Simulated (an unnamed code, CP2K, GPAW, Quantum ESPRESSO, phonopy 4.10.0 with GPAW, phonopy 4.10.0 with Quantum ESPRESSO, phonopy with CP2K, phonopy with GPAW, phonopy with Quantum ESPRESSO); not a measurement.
**CdAgBr3 (Pm-3m): zone-centre modes from displaced atoms**

Aim: the zone-centre modes of CdAgBr3 (Pm-3m) from the forces on displaced atoms, in more than one program.

Method: DFT LDA, scalar-relativistic, plane waves, PseudoDojo norm-conserving pseudopotentials (first level), in Quantum ESPRESSO 7.5.

This is a report of a sequence of runs, with most program output left out.

The structure was built from a prototype and need not be the compound's stable phase.

### Step 1. The structure

The structure is cubic, space group Pm-3m (No. 221). The conventional cell has a = 5.645 Å, b = 5.645 Å, c = 5.645 Å, α = 90.00°, β = 90.00°, γ = 90.00°. Nearest to Ag lie 12 Br at 3.99 Å. Nearest to Cd lie 6 Br at 2.82 Å. Nearest to Br lie 2 Cd at 2.82 Å. Farther neighbours and most contacts between anions are not listed.

### Step 2. A first look

A cheap run with smearing and empty bands tells whether the crystal has a gap, which sets the smearing width and the k meshes later on.

This step: DFT LDA, scalar-relativistic, plane waves, PAW; PAW set soft_1 (unnamed code).

Contents of input.yaml:

```yaml
crystal:
  lattice:
    - [5.6454, 0.0, 0.0]
    - [0.0, 5.6454, 0.0]
    - [0.0, 0.0, 5.6454]
  atoms:
    - { symbol: Ag, position: [0.0, 0.0, 0.0] }
    - { symbol: Cd, position: [0.5, 0.5, 0.5] }
    - { symbol: Br, position: [0.5, 0.5, 0.0] }
    - { symbol: Br, position: [0.5, 0.0, 0.5] }
    - { symbol: Br, position: [0.0, 0.5, 0.5] }
kpoints:
  mp_grid: { grid: [4, 4, 4] }
hamiltonian:
  xc: lda
  pseudopotentials: { kind: paw, paw: { folder: soft_1 }, xc_functional: pbe }
scf:
  occupations: { method: gaussian, width: 0.1 }
output:
  forces: true
  stress: true
  eigenvalues: true
```

On the command line:

```console
$ dft run input.yaml --threads 4 --pin off --max-ram 9216MiB --backend cpu --events-out ev --progress --plain --runs-dir out
```

Elapsed: 1.4 s, on 4 threads of Arm Neoverse V1, shared host; peak memory 0.47 GiB.

Worked out from the results:

```
pressure          : -5.030 GPa
volume per atom   : 35.98 Å³
gap on the k-mesh : 0.2717 eV
```

A gap of 0.27 eV on this mesh is too small to trust, so smearing is kept; the start stands at -5.0 GPa.

### Step 3. The level's own cell, Quantum ESPRESSO LDA

A level has its own equilibrium cell, which is sought here; levels that aren't relaxed below take the first one's cell. Plane waves with PseudoDojo NC potentials: the basis doesn't move with the atoms and converges with the cutoff.

This step: DFT LDA, scalar-relativistic, plane waves, PseudoDojo norm-conserving pseudopotentials (Quantum ESPRESSO 7.5).

Contents of relax.py:

```python
import os
import numpy as np
from ase.io import read, write
from ase.calculators.espresso import Espresso, EspressoProfile
from ase.constraints import FixSymmetry
from ase.optimize import BFGS
from ase.filters import FrechetCellFilter

def calculator(label):
    return Espresso(profile=EspressoProfile(command='mpirun -n 4 pw.x -nk 4', pseudo_dir=os.path.abspath('pseudo')), directory=label,
                    pseudopotentials={'Ag': 'Ag.upf', 'Cd': 'Cd.upf', 'Br': 'Br.upf'}, kpts=(6, 6, 6),
                    input_data=dict(ecutwfc=107.0, ecutrho=428.0, occupations='smearing', smearing='gaussian', degauss=0.002, conv_thr=1e-10,
                                    mixing_beta=0.7, electron_maxstep=200, tprnfor=True, tstress=True, disk_io='none'))

atoms = read('POSCAR')
atoms.set_constraint(FixSymmetry(atoms, symprec=1e-3))
atoms.calc = calculator('relax')
opt = BFGS(FrechetCellFilter(atoms), trajectory='relax.traj')
if not opt.run(fmax=0.002, steps=80):
    raise RuntimeError('relaxation not converged')
print('cell', atoms.cell.cellpar().round(4), 'volume per atom', round(atoms.get_volume() / len(atoms), 4))
```

Contents of POSCAR:

```
Ag Cd Br
 1.0000000000000000
     5.6454000000000004    0.0000000000000000    0.0000000000000000
     0.0000000000000000    5.6454000000000004    0.0000000000000000
     0.0000000000000000    0.0000000000000000    5.6454000000000004
 Ag  Cd  Br 
   1   1   3
Direct
  0.0000000000000000  0.0000000000000000  0.0000000000000000
  0.5000000000000000  0.5000000000000000  0.5000000000000000
  0.5000000000000000  0.5000000000000000  0.0000000000000000
  0.5000000000000000  0.0000000000000000  0.5000000000000000
  0.0000000000000000  0.5000000000000000  0.5000000000000000
```

On the command line:

```console
$ python relax.py
```

Relaxation path:

```csv
step,energy less that of the first step (eV),volume (Å³)
1,0.0000,179.92
2,-0.0537,178.19
3,-0.5605,158.04
4,-0.6727,140.17
5,-0.6901,145.18
6,-0.6904,144.59
```

```
conventional cell, symmetrised  before  after   change
                         a (Å)   5.645  5.249   -7.0 %
                         b (Å)   5.645  5.249   -7.0 %
                         c (Å)   5.645  5.249   -7.0 %
              volume (Å³/atom)   35.98  28.92  -19.6 %
```

The relaxed structure:

```xyz
5
Lattice="5.2486 0.0000 0.0000 0.0000 5.2486 0.0000 0.0000 0.0000 5.2486" Properties=species:S:1:pos:R:3 pbc="T T T"
Ag    0.0000    0.0000    0.0000
Cd    2.6243    2.6243    2.6243
Br    2.6243    2.6243    0.0000
Br    2.6243    0.0000    2.6243
Br    0.0000    2.6243    2.6243
```

Numbers from this step:

| Quantity | Value |
| --- | --- |
| volume per atom | 28.92 Å³ |

The cutoff is raised for this step, since the stress converges more slowly than the forces and a low one would shrink the cell.

### Step 4. Forces on displaced atoms, Quantum ESPRESSO LDA (own cell)

At the zone centre all cells move alike, so single atoms of the unit cell are moved, by 0.02 Å along the few directions that symmetry leaves unlike.

Contents of forces.py:

```python
import os
import numpy as np
from ase.io import read, write
from ase.calculators.espresso import Espresso, EspressoProfile
from glob import glob

def calculator(label):
    return Espresso(profile=EspressoProfile(command='mpirun -n 4 pw.x -nk 4', pseudo_dir=os.path.abspath('pseudo')), directory=label,
                    pseudopotentials={'Ag': 'Ag.upf', 'Cd': 'Cd.upf', 'Br': 'Br.upf'}, kpts=(6, 6, 6),
                    input_data=dict(ecutwfc=94.0, ecutrho=376.0, occupations='smearing', smearing='gaussian', degauss=0.002, conv_thr=1e-10,
                                    mixing_beta=0.7, electron_maxstep=200, tprnfor=True, tstress=False, disk_io='none'))

forces = []
for name in sorted(glob('POSCAR-*')):
    atoms = read(name, format='vasp')
    atoms.calc = calculator(name.replace('POSCAR', 'disp'))
    forces.append(atoms.get_forces())
    print(name, 'energy', round(atoms.get_potential_energy(), 6), 'eV  largest force', round(float(abs(forces[-1]).max()), 5), 'eV/A', flush=True)
np.save('forces.npy', np.array(forces))
```

Contents of POSCAR:

```
Ag Cd Br
 1.0000000000000000
     5.2486372000000010    0.0000000000000000    0.0000000000000000
     0.0000000000000000    5.2486372000000010    0.0000000000000000
     0.0000000000000000    0.0000000000000000    5.2486372000000010
 Ag  Cd  Br 
   1   1   3
Direct
  0.0000000000000000  0.0000000000000000  0.0000000000000000
  0.5000000000000000  0.5000000000000000  0.5000000000000000
  0.5000000000000000  0.5000000000000000  0.0000000000000000
  0.5000000000000000  0.0000000000000000  0.5000000000000000
  0.0000000000000000  0.5000000000000000  0.5000000000000000
```

Contents of displace.py:

```python
import phonopy
from phonopy.interface.calculator import read_crystal_structure, write_supercells_with_displacements

cell, info = read_crystal_structure('POSCAR', interface_mode='vasp')
ph = phonopy.Phonopy(cell, supercell_matrix=[1, 1, 1], primitive_matrix='P')
ph.generate_displacements(distance=0.02)
write_supercells_with_displacements('vasp', ph.supercell, ph.supercells_with_displacements)
ph.save('phonopy_disp.yaml')
print(len(ph.supercells_with_displacements), 'displaced supercells of', len(ph.supercell), 'atoms')
```

On the command line:

```console
$ python displace.py
$ python forces.py
```

The largest force components lie between 0.033 and 0.14 eV/Å.

### Step 5. From forces to phonons, Quantum ESPRESSO LDA (own cell)

Forces over shifts give the constants, symmetry fills in the rest, and the drift of the forces is removed so that the acoustic modes vanish at Γ.

Contents of phonons.py:

```python
import numpy as np
import phonopy

ph = phonopy.load('phonopy_disp.yaml', produce_fc=False, is_nac=False)
f = np.load('forces.npy')
ph.forces = f - f.mean(axis=1, keepdims=True)
ph.produce_force_constants()
ph.symmetrize_force_constants()
ph.run_qpoints([[0, 0, 0]])
print('THz', np.round(ph.qpoints.frequencies[0], 3))
ph.set_irreps([0, 0, 0], degeneracy_tolerance=0.05)
ph.show_irreps()
```

On the command line:

```console
$ python phonons.py
```

Numbers from this step:

```yaml
highest_optical_zone_centre_mode_no_lo_to_term: 212.7 cm⁻¹
lowest_optical_zone_centre_mode: -85.61 cm⁻¹
```

No LO-TO term; unit eigenvectors of the mass-weighted matrix. The modes at Γ (shares of kinetic energy by element, %) (negative means imaginary):

```csv
mode,frequency (cm⁻¹),symmetry,Ag %,Cd %,Br %
1,-85.6,T1u,59,0,41
2,-85.6,T1u,59,0,41
3,-85.6,T1u,59,0,41
4,-74.4,T2u,0,0,100
5,-74.4,T2u,0,0,100
6,-74.4,T2u,0,0,100
7,0.0,T1u,23,24,52
8,0.0,T1u,23,24,52
9,0.0,T1u,23,24,52
10,27.2,T1u,18,48,34
11,27.2,T1u,18,48,34
12,27.2,T1u,18,48,34
13,212.7,T1u,0,27,73
14,212.7,T1u,0,27,73
15,212.7,T1u,0,27,73
```

Displacements in mode 1 (-85.6 cm⁻¹), the largest set to 1:
```
Ag1 -0.08  0.08  1.00
Cd2 -0.01  0.01  0.08
Br3  0.06 -0.06 -0.09
Br4  0.06 -0.01 -0.68
Br5  0.01 -0.06 -0.68
```

Displacements in mode 13 (212.7 cm⁻¹), the largest set to 1:
```
Ag1  0.00  0.00 -0.02
Cd2  0.00  0.00 -0.52
Br3  0.00  0.00  1.00
Br4  0.00 -0.01 -0.12
Br5  0.00  0.00 -0.12
```

The lowest optical mode at Γ is imaginary, 86i cm⁻¹.

### Step 6. Relaxing the cell, GPAW LDA

A level has its own equilibrium cell, which is sought here; levels that aren't relaxed below take the first one's cell. Plane waves don't move with the atoms and converge with the cutoff; the PAW setups add fixed atomic parts.

This step: DFT LDA, scalar-relativistic, plane waves, GPAW PAW setups (GPAW 26.7.0).

Contents of relax.py:

```python
import os
import numpy as np
from ase.io import read, write
from gpaw import GPAW, PW, FermiDirac
from ase.constraints import FixSymmetry
from ase.optimize import BFGS
from ase.filters import FrechetCellFilter

def calculator(label):
    return GPAW(mode=PW(650), xc='LDA', kpts={'size': (6, 6, 6), 'gamma': True}, occupations=FermiDirac(0.01),
                convergence={'forces': 1e-4, 'density': 1e-7}, maxiter=200, txt=label + '.txt')

atoms = read('POSCAR')
atoms.set_constraint(FixSymmetry(atoms, symprec=1e-3))
atoms.calc = calculator('relax')
opt = BFGS(FrechetCellFilter(atoms), trajectory='relax.traj')
if not opt.run(fmax=0.002, steps=80):
    raise RuntimeError('relaxation not converged')
print('cell', atoms.cell.cellpar().round(4), 'volume per atom', round(atoms.get_volume() / len(atoms), 4))
```

POSCAR is that of step 4.

On the command line:

```console
$ mpirun -n 4 gpaw python relax.py
```

Little changed from the start: no atom moved by 0.005 Å and no cell edge by 0.1 %.

Its volume is that of the first level within 0.05 %. The cutoff is raised for this step, since the stress converges more slowly than the forces and a low one would shrink the cell.

### Step 7. Forces on displaced atoms, GPAW LDA (own cell)

Contents of forces.py:

```python
import os
import numpy as np
from ase.io import read, write
from gpaw import GPAW, PW, FermiDirac
from glob import glob
from ase.parallel import parprint, world

def calculator(label):
    return GPAW(mode=PW(500), xc='LDA', kpts={'size': (6, 6, 6), 'gamma': True}, occupations=FermiDirac(0.01),
                convergence={'forces': 1e-4, 'density': 1e-7}, maxiter=200, txt=label + '.txt')

forces = []
for name in sorted(glob('POSCAR-*')):
    atoms = read(name, format='vasp')
    atoms.calc = calculator(name.replace('POSCAR', 'disp'))
    forces.append(atoms.get_forces())
    parprint(name, 'energy', round(atoms.get_potential_energy(), 6), 'eV  largest force', round(float(abs(forces[-1]).max()), 5), 'eV/A', flush=True)
if world.rank == 0:
    np.save('forces.npy', np.array(forces))
```

POSCAR is that of step 6.

displace.py is that of step 4.

On the command line:

```console
$ python displace.py
$ mpirun -n 4 gpaw python forces.py
```

Hardware: 4 MPI ranks.

Numbers from this step:

```yaml
net_force_left_over_by_displaced_cell: 0, 1.00e-5, 0 eV/Å
```

The largest force components lie between 0.033 and 0.14 eV/Å.

### Step 8. From forces to phonons, GPAW LDA (own cell)

phonons.py is that of step 5.

On the command line:

```console
$ python phonons.py
```

Numbers from this step:

| Item | Value |
| --- | --- |
| highest optical zone-centre mode (no LO-TO term) | 213.4 cm⁻¹ |
| lowest optical zone-centre mode | -85.3 cm⁻¹ |

No LO-TO term; unit eigenvectors of the mass-weighted matrix. Modes at Γ, with each element's share of the kinetic energy (negative means imaginary):

| mode | frequency (cm⁻¹) | symmetry | Ag % | Cd % | Br % |
| --- | --- | --- | --- | --- | --- |
| 1 | -85.3 | T1u | 59 | 0 | 41 |
| 2 | -85.3 | T1u | 59 | 0 | 41 |
| 3 | -85.3 | T1u | 59 | 0 | 41 |
| 4 | -74.4 | T2u | 0 | 0 | 100 |
| 5 | -74.4 | T2u | 0 | 0 | 100 |
| 6 | -74.4 | T2u | 0 | 0 | 100 |
| 7 | 0.0 | T1u | 23 | 24 | 52 |
| 8 | 0.0 | T1u | 23 | 24 | 52 |
| 9 | 0.0 | T1u | 23 | 24 | 52 |
| 10 | 27.9 | T1u | 18 | 48 | 34 |
| 11 | 27.9 | T1u | 18 | 48 | 34 |
| 12 | 27.9 | T1u | 18 | 48 | 34 |
| 13 | 213.4 | T1u | 0 | 27 | 73 |
| 14 | 213.4 | T1u | 0 | 27 | 73 |
| 15 | 213.4 | T1u | 0 | 27 | 73 |

The highest optical mode goes from 212.7 cm⁻¹ in the first level to 213.4 cm⁻¹ in its own cell, of the same volume.

### Step 9. The two compared: Quantum ESPRESSO LDA PseudoDojo 94 (own cell) and GPAW LDA 500 (own cell)

Modes are matched by rank at each shared wavevector, so modes of unlike symmetry can be paired where their order differs.

Numbers from this step:

```yaml
root_mean_square_difference: 0.53 cm⁻¹
largest_difference: 0.72 cm⁻¹
```

Mode numbers are those of the first run; the acoustic modes at Γ are left out. Frequencies side by side, by row:

```csv
q (reciprocal lattice),mode,Quantum ESPRESSO LDA PseudoDojo 94 (own cell) (cm⁻¹),GPAW LDA 500 (own cell) (cm⁻¹)
0 0 0,1,-85.61,-85.3
0 0 0,2,-85.61,-85.3
0 0 0,3,-85.61,-85.3
0 0 0,4,-74.44,-74.42
0 0 0,5,-74.44,-74.42
0 0 0,6,-74.44,-74.42
0 0 0,10,27.19,27.89
0 0 0,11,27.19,27.89
0 0 0,12,27.19,27.89
0 0 0,13,212.7,213.4
0 0 0,14,212.7,213.4
0 0 0,15,212.7,213.4
```

The largest difference on the solved modes is 0.72 cm⁻¹, 0.34 % of the first level's highest frequency.

### Step 10. Displaced cells, GPAW LDA dzp

Atomic orbitals (dzp) on a grid make a smaller and less complete basis than plane waves.

This step: DFT LDA, scalar-relativistic, numerical atomic orbitals (dzp), GPAW PAW setups (GPAW 26.7.0).

forces.py, as its differences from that of step 7:

```diff
@@ -3,3 +3,3 @@
 from ase.io import read, write
-from gpaw import GPAW, PW, FermiDirac
+from gpaw import GPAW, FermiDirac
 from glob import glob
@@ -8,4 +8,4 @@
 def calculator(label):
-    return GPAW(mode=PW(500), xc='LDA', kpts={'size': (6, 6, 6), 'gamma': True}, occupations=FermiDirac(0.01),
-                convergence={'forces': 1e-4, 'density': 1e-7}, maxiter=200, txt=label + '.txt')
+    return GPAW(mode='lcao', basis='dzp', h=0.14, xc='LDA', kpts={'size': (6, 6, 6), 'gamma': True},
+                occupations=FermiDirac(0.01), convergence={'density': 1e-7}, maxiter=200, txt=label + '.txt')
```

POSCAR is that of step 7.

displace.py is that of step 7.

On the command line:

```console
$ python displace.py
$ mpirun -n 4 gpaw python forces.py
```

Numbers from this step:

```
net force left over, by displaced cell : 0.00423, 0.0068, 0.00405 eV/Å
```

The largest force components lie between 0.049 and 0.14 eV/Å.

### Step 11. From forces to phonons, GPAW LDA dzp

phonons.py is that of step 8.

On the command line:

```console
$ python phonons.py
```

Numbers from this step:

* highest optical zone-centre mode (no LO-TO term): 217.9 cm⁻¹
* lowest optical zone-centre mode: -93.23 cm⁻¹

No LO-TO term; unit eigenvectors of the mass-weighted matrix. Modes at Γ, with each element's share of the kinetic energy (negative means imaginary):

| mode | frequency (cm⁻¹) | symmetry | Ag % | Cd % | Br % |
| --- | --- | --- | --- | --- | --- |
| 1 | -93.2 | T1u | 63 | 0 | 37 |
| 2 | -93.2 | T1u | 63 | 0 | 37 |
| 3 | -93.2 | T1u | 63 | 0 | 37 |
| 4 | -79.2 | T2u | 0 | 0 | 100 |
| 5 | -79.2 | T2u | 0 | 0 | 100 |
| 6 | -79.2 | T2u | 0 | 0 | 100 |
| 7 | -52.8 | T1u | 13 | 51 | 36 |
| 8 | -52.8 | T1u | 13 | 51 | 36 |
| 9 | -52.8 | T1u | 13 | 51 | 36 |
| 10 | 0.0 | T1u | 23 | 24 | 52 |
| 11 | 0.0 | T1u | 23 | 24 | 52 |
| 12 | 0.0 | T1u | 23 | 24 | 52 |
| 13 | 217.9 | T1u | 0 | 25 | 75 |
| 14 | 217.9 | T1u | 0 | 25 | 75 |
| 15 | 217.9 | T1u | 0 | 25 | 75 |

The highest optical mode goes from 213 cm⁻¹ in the first level to 218 cm⁻¹ in the same cell.

### Step 12. The two compared: Quantum ESPRESSO LDA PseudoDojo 94 (own cell) and GPAW LDA dzp

Numbers from this step:

```yaml
root_mean_square_difference: 40.31 cm⁻¹
largest_difference: 79.96 cm⁻¹
```

Optical modes, paired by symmetry label. Frequencies side by side, by row:

```
q (reciprocal lattice)  mode  Quantum ESPRESSO LDA PseudoDojo 94 (own cell) (cm⁻¹)  GPAW LDA dzp (cm⁻¹)
                 0 0 0     1                                                -85.61               -93.23
                 0 0 0     2                                                -85.61               -93.23
                 0 0 0     3                                                -85.61               -93.23
                 0 0 0     4                                                -74.44               -79.24
                 0 0 0     5                                                -74.44               -79.24
                 0 0 0     6                                                -74.44               -79.24
                 0 0 0    10                                                 27.19               -52.77
                 0 0 0    11                                                 27.19               -52.77
                 0 0 0    12                                                 27.19               -52.77
                 0 0 0    13                                                 212.7                217.9
                 0 0 0    14                                                 212.7                217.9
                 0 0 0    15                                                 212.7                217.9
```

The largest difference on the solved modes is 80.0 cm⁻¹, 38 % of the first level's highest frequency, on a mode that goes from 27 to 53i cm⁻¹.

(Continued in part 2 of 2.)

[Host names and launcher messages were left out of these logs when they were recorded.]

[Logs are printed without paths, hosts, clocks, repeated set-up lines and the standing remarks that a program may print on its own settings, such as how far it seeks lower states.]

[Hosts, paths, dates, database ids (printed as entryN), source tags and the programs' standing remarks are cut or masked in the printed files.]
